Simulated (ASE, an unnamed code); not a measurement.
# What went wrong? 1/2<111> screw dislocation dipole in Li (180 atoms)

Program: the unnamed code. The cell: 180 Li.

The input, input.yaml:

```yaml
crystal:
  lattice:
    - [51.58625, 0.0, 0.0]
    - [0.0, 24.81945, -1.51985]
    - [0.0, 0.0, 3.03975]
  atoms:
    - { symbol: Li, position: [0.9173, 0.09951, 0.16656] }
    - { symbol: Li, position: [0.97181, 0.1007, 0.49026] }
    - { symbol: Li, position: [0.83401, 0.99939, 0.16868] }
    - { symbol: Li, position: [0.88879, 0.00118, 0.48501] }
    - { symbol: Li, position: [0.94432, 0.99969, 0.83824] }
    - { symbol: Li, position: [0.91624, 0.29986, 0.16492] }
    - { symbol: Li, position: [0.97224, 0.30047, 0.49886] }
    - { symbol: Li, position: [0.83378, 0.20073, 0.18673] }
    - { symbol: Li, position: [0.88924, 0.19945, 0.50656] }
    - { symbol: Li, position: [0.94408, 0.19978, 0.84307] }
    - { symbol: Li, position: [0.74973, 0.09968, 0.19623] }
    - { symbol: Li, position: [0.80523, 0.09946, 0.51623] }
    - { symbol: Li, position: [0.86068, 0.10019, 0.85142] }
    - { symbol: Li, position: [0.66695, 0.99985, 0.18157] }
    - { symbol: Li, position: [0.72193, 0.00136, 0.51299] }
    - { symbol: Li, position: [0.77753, 0.00015, 0.85203] }
    - { symbol: Li, position: [0.91671, 0.5005, 0.15892] }
    - { symbol: Li, position: [0.97209, 0.49908, 0.48654] }
    [... 156 atom lines left out ...]
    - { symbol: Li, position: [0.19449, 0.90142, 0.80661] }
    - { symbol: Li, position: [0.00028, 0.80105, 0.14341] }
    - { symbol: Li, position: [0.0558, 0.80114, 0.48113] }
    - { symbol: Li, position: [0.1108, 0.7998, 0.78702] }
    - { symbol: Li, position: [0.02767, 0.69968, 0.80771] }
    - { symbol: Li, position: [0.02764, 0.89856, 0.82239] }
kpoints:
  mp_grid: { grid: [1, 1, 7] }
hamiltonian:
  xc: b3-lyp
scf:
  occupations: { method: cold, width: 0.15 }
  max_iter: 100
output:
  forces: true
```

Run with:

```bash
dft run input.yaml --threads 8 --pin off --max-ram 15872MiB --backend cpu --events-out ev --progress --plain --runs-dir out
```

Log:

```text
Error: YAML parse error: error: line 190 column 7: hamiltonian.xc: unknown variant `b3-lyp`, expected one of `lda`, `lda-pw`, `pw92`, `pbe`, `pbesol`, `rpbe`, `revpbe`, `blyp`, `pbe0`, `revpbe0`, `b3lyp`, `b3lyp5`, `hse06`, `wpbeh`, `hiss`, `lc_wpbe`, `cam_b3lyp`, `hf`, `r2scan`, `r2scanh`, `r2scan0`, `r2scan50`
   --> <input>:190:7
    |
188 |   mp_grid: { grid: [1, 1, 7] }
189 | hamiltonian:
190 |   xc: b3-lyp
    |       ^ hamiltonian.xc: unknown variant `b3-lyp`, expected one of `lda`, `lda-pw`, `pw92`, `pbe`, `pbesol`, `rpbe`, `revpbe`, `blyp`, `pbe0`, `revpbe0`, `b3lyp`, `b3lyp5`, `hse06`, `wpbeh`, `hiss`, `lc_wpbe`, `cam_b3lyp`, `hf`, `r2scan`, `r2scanh`, `r2scan0`, `r2scan50`
191 | scf:
192 |   occupations: { method: cold, width: 0.15 }
    |
```

Run time: 0.03 s. Hardware: 8 threads of Intel Xeon Platinum 8259CL at 2.50GHz (Skylake/Cascade Lake), shared host; peak memory 0.027 GiB.

What is at fault here, and what would mend it?

An unknown functional: hamiltonian.xc = "b3-lyp".

The fix is to type the functional by a name that the program lists.

The program refused it before any cycle.

[Logs are printed without paths, hosts, clocks, repeated set-up lines and the standing remarks that a program may print on its own settings, such as how far it seeks lower states.]

[Hosts, paths, dates, database ids (printed as entryN), source tags and the programs' standing remarks are cut or masked in the printed files.]
